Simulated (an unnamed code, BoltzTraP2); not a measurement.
# Carriers in CsNaI2 (invented, CuAu-ordered zincblende type), part 3 of 5

Wanted: the gap, valleys, effective masses and constant-relaxation-time transport of CsNaI2 (invented, CuAu-ordered zincblende type).

unnamed code; DFT PBE, scalar-relativistic, plane waves, PAW.

So far, gap on the ground-state mesh (eV): step 2 (a first look on a coarse mesh) 3.36; step 3 (rough relaxation) 3.38; step 4 (relaxing the structure) 3.38; step 5 (tight relaxation) 3.34. The relaxed cell has a = 5.655, c = 7.713 Å (conventional setting).

## Step 6: Band mesh and path

Transport needs the bands over the whole zone. They are solved at fixed density on 10×10×8 points, with empty bands.

input.yaml reads:

```yaml
crystal:
  lattice:
    - [5.6545443997, 0.0, 0.0]
    - [0.0, 5.6545443997, 0.0]
    - [0.0, 0.0, 7.7129635193]
  atoms:
    - { symbol: Na, position: [0.0, 0.0, 0.0] }
    - { symbol: Cs, position: [0.5, 0.5, 0.5] }
    - { symbol: I, position: [0.0, 0.5, 0.1826174557] }
    - { symbol: I, position: [0.5, 0.0, 0.8173825443] }
kpoints:
  mp_grid: { grid: [4, 4, 4] }
  band_path:
    path:
      - [[0.0, 0.0, 0.0], [0.0, 0.5, 0.0], [0.5, 0.5, 0.0], [0.0, 0.0, 0.0], [0.0, 0.0, 0.5], [0.0, 0.5, 0.5], [0.5, 0.5, 0.5], [0.0, 0.0, 0.5]]
      - [[0.0, 0.5, 0.0], [0.0, 0.5, 0.5]]
      - [[0.5, 0.5, 0.0], [0.5, 0.5, 0.5]]
    npoints: 8
hamiltonian:
  xc: pbe
scf:
  occupations: { method: gaussian, width: 0.01 }
  n_extra_bands: 10
output:
  eigenvalues: true
  boltztrap: { nscf_kmesh: [10, 10, 8] }
checkpoint:
  read: start.run
  write: ck
  compress: false
  write_wavefunctions: false
  write_every: 100000
```

Command:

```
$ dft run input.yaml --threads 2 --pin off --max-ram 5120MiB --backend cpu --events-out ev --progress --plain --runs-dir out
```

Numbers of over 12 decimals in the logs are rounded to 6 here.

The log of the run:

```text
Warning: checkpoint.read: basis.xc_grid differs: saved 2, current 1 (points along each axis for each point of the dense box; where the key is left out runs that use forces, runs that use the stress, dielectric runs by a finite field, finite-displacement phonons, runs of phonons.displacement_patterns under a GGA or a meta-GGA, phonons by method: dfpt, dielectric runs by the response, runs on support functions, runs on [...]
[...]
Crystal: 4 atoms, lattice volume = 246.613 Å³
Basis set: ecut = 420 eV, 4797 PW (Γ)
Bands: 36, of which v1, the nominal top of the filled ones, is band 26 counted from 1 (25 counted from 0)
Symmetry: 8 space group operations
[...]
k-points: 18 of 64 (time reversal used)
[...]
SCF iter   2: F=-22188.339498 eV  HF=-22188.339498 eV  |F-HF|=1.04e-9  |Δ(HF+E_count)|=   4.69e-8  Δρ=1.94e-7  dr2=1.19e-10  ethr=1.00e-12  ⟨swp⟩=7.2  Hψ=2526  notcnv=0
SCF 1 converged in 2 iterations: F = -22188.339498 eV  dr2 = 1.19e-10
[...]
NSCF: frozen V_eff on 75 k-points
[...]
SCF converged after 2 iterations
Free energy (F): -22188.339498 eV
[...]
Internal energy: -22188.339498 eV  (E = F + TS)
E sigma→0 (E₀):  -22188.339498 eV
Fermi energy:    2.128986 eV
[...]
--- Band table (eV; the first three rows and the last of 18) ---
  k-point 0: bands = [... 22 lower, -0.1622, 0.1676, 0.2439, 0.2439, 3.8002, 5.1449, 5.9148, 6.6655, ... 6 higher]
  k-point 1: bands = [... 22 lower, -0.1929, 0.0710, 0.2770, 0.2770, 4.1285, 5.2733, 5.9524, 6.4437, ... 6 higher]
  k-point 2: bands = [... 22 lower, -0.2197, -0.0470, 0.3063, 0.3063, 4.8738, 4.9115, 5.9525, 6.4045, ... 6 higher]
  k-point 17: bands = [... 22 lower, -0.0687, 0.0506, 0.0506, 0.1709, 5.5695, 5.6344, 5.6344, 7.2704, ... 6 higher]
```

It took 54 s on 2 threads of Arm Neoverse V2, shared host; peak memory 0.73 GiB.

Numbers from this step:

* gap on the ground-state mesh: 3.342 eV

Electronic bands along the path, in eV, zero at the Fermi level of the run; v1 is the highest filled band, c1 the lowest empty one:

```
    point     v4     v3     v2     v1    c1    c2    c3    c4
        Γ  -2.29  -1.96  -1.89  -1.89  1.67  3.02  3.79  4.54
  halfway  -2.26  -1.99  -1.91  -1.90  2.26  3.32  4.02  4.32
        X  -2.23  -1.97  -1.95  -1.91  3.29  3.35  3.76  4.40
  halfway  -2.28  -2.10  -1.98  -1.73  3.30  3.42  3.84  4.26
        M  -2.19  -2.09  -2.09  -1.67  3.28  3.45  3.45  5.14
  halfway  -2.33  -2.10  -1.94  -1.77  2.74  3.47  4.07  4.12
        Γ  -2.29  -1.96  -1.89  -1.89  1.67  3.02  3.79  4.54
  halfway  -2.32  -2.06  -1.85  -1.85  2.00  3.14  3.82  4.32
        Z  -2.35  -2.18  -1.82  -1.82  2.75  2.78  3.82  4.28
  halfway  -2.29  -2.04  -1.86  -1.82  2.89  3.21  4.07  4.27
        R  -2.22  -1.97  -1.92  -1.79  3.06  3.77  4.06  4.20
  halfway  -2.31  -2.03  -2.00  -1.83  3.37  3.73  3.84  4.44
        A  -2.20  -2.08  -2.08  -1.96  3.44  3.50  3.50  5.14
  halfway  -2.32  -2.06  -1.90  -1.83  3.19  3.48  4.11  4.24
        Z  -2.35  -2.18  -1.82  -1.82  2.75  2.78  3.82  4.28
jump to X  -2.23  -1.97  -1.95  -1.91  3.29  3.35  3.76  4.40
  halfway  -2.22  -1.96  -1.92  -1.86  3.18  3.49  3.93  4.32
        R  -2.22  -1.97  -1.92  -1.79  3.06  3.77  4.06  4.20
jump to M  -2.19  -2.09  -2.09  -1.67  3.28  3.45  3.45  5.14
  halfway  -2.23  -2.09  -2.09  -1.78  3.36  3.48  3.48  5.14
        A  -2.20  -2.08  -2.08  -1.96  3.44  3.50  3.50  5.14
```

The path shows an indirect gap of 3.34 eV (valence top at M, conduction bottom at Γ). The least direct gap is 3.56 eV.

## Step 7: Effective masses

Central differences along 13 directions give the curvature at each extremum. Two step lengths are used, which the caption names.

input.yaml, the sections that differ from step 6:

```yaml
kpoints:
  mp_grid: { grid: [4, 4, 4] }
output:
  eigenvalues: true
  eigenstates:
    kpoints:
      - [0.0, 0.0, 0.0]
      - [0.00719959, 0.0, 0.0]
      - [0.0, 0.00719959, 0.0]
      - [0.0, 0.0, 0.00982045]
      - [0.005090879, 0.005090879, 0.0]
      - [0.005090879, -0.005090879, 0.0]
      - [0.005090879, 0.0, 0.006944107]
      - [0.005090879, 0.0, -0.006944107]
      [... 151 more points cut here ...]
# crystal, hamiltonian, scf, checkpoint: as in step 6
```

The log of the run:

```text
[...]
Crystal: 4 atoms, lattice volume = 246.613 Å³
Basis set: ecut = 420 eV, 4797 PW (Γ)
Bands: 36, of which v1, the nominal top of the filled ones, is band 26 counted from 1 (25 counted from 0)
Symmetry: 8 space group operations
[...]
k-points: 18 of 64 (time reversal used)
[...]
SCF iter   2: F=-22188.339498 eV  HF=-22188.339498 eV  |F-HF|=1.04e-9  |Δ(HF+E_count)|=   4.69e-8  Δρ=1.94e-7  dr2=1.19e-10  ethr=1.00e-12  ⟨swp⟩=7.2  Hψ=2526  notcnv=0
SCF 1 converged in 2 iterations: F = -22188.339498 eV  dr2 = 1.19e-10
[...]
SCF converged after 2 iterations
Free energy (F): -22188.339498 eV
[...]
Internal energy: -22188.339498 eV  (E = F + TS)
E sigma→0 (E₀):  -22188.339498 eV
Fermi energy:    2.128986 eV
[...]
--- Band table (eV; the first three rows and the last of 18) ---
  k-point 0: bands = [... 22 lower, -0.1622, 0.1676, 0.2439, 0.2439, 3.8002, 5.1449, 5.9148, 6.6655, ... 6 higher]
  k-point 1: bands = [... 22 lower, -0.1929, 0.0710, 0.2770, 0.2770, 4.1285, 5.2733, 5.9524, 6.4437, ... 6 higher]
  k-point 2: bands = [... 22 lower, -0.2197, -0.0470, 0.3063, 0.3063, 4.8738, 4.9115, 5.9525, 6.4045, ... 6 higher]
  k-point 17: bands = [... 22 lower, -0.0687, 0.0506, 0.0506, 0.1709, 5.5695, 5.6344, 5.6344, 7.2704, ... 6 higher]
```

It took 66 s on 2 threads; peak memory 0.9 GiB.

This step gave:

```yaml
gap: 3.342 eV
least_direct_gap_at_the_extrema: 3.556 eV
```

Principal masses from central differences at 0.008 and 0.03 1/Å; none where several bands meet, where no mass tensor could be fitted or where the gap at the point is too small for a parabola. Band extrema:

```
      band  point    k1    k2    k3  valleys in the zone  degeneracy  E - E_VBM (eV)  direct gap there (eV)  m1 (m_e)  m2 (m_e)  m3 (m_e)  DOS mass of one valley (m_e)  conductivity mass (m_e)  non-parabolicity (1/eV)
conduction      Γ     0     0     0                    1           1           3.342                  3.556     0.422     0.422     0.451                         0.432                    0.431                        -
   valence      M  -0.5  -0.5     0                    1           1               0                  4.949      1.35       5.3       5.3                          3.36                     2.68                        -
   valence      R     0  -0.5  -0.5                    2           1         -0.1147                  4.849      1.85      6.31      15.4                          5.65                     3.93                        -
```

Cartesian directions of the cell. Directional masses, by row:

```
      band  point  branch from the edge  offset from the edge (eV)  m along 100 (m_e)  m along 010 (m_e)  m along 001 (m_e)  m along 110 (m_e)  m along 101 (m_e)  m along 011 (m_e)  m along 111 (m_e)
conduction      Γ                     1                          0              0.422              0.422              0.451              0.422              0.436              0.436              0.431
   valence      M                     1                          0               5.28               5.28               1.35                5.3               2.15               2.15               2.68
   valence      R                     1                          0               14.7               6.32               1.84               8.89               3.33               2.86               3.95
```

The band alignment (eV, zero at the valence-band maximum):

```
              energy (eV)
conduction Γ         3.34
   valence M         0.00
   valence R        -0.12
```

The refined gap is 3.342 eV, within a few meV of the value on the ground-state mesh. Spin–orbit coupling is left out, and with these heavy atoms it can move the edges and change the masses.

[end of part 3 of 5]

[Launcher and loader lines and one remark on files are left out of these logs.]

[Logs are printed without paths, hosts, clocks, repeated set-up lines and the standing remarks that a program may print on its own settings, such as how far it seeks lower states.]

[Hosts, paths, dates, database ids (printed as entryN), source tags and the programs' standing remarks are cut or masked in the printed files.]
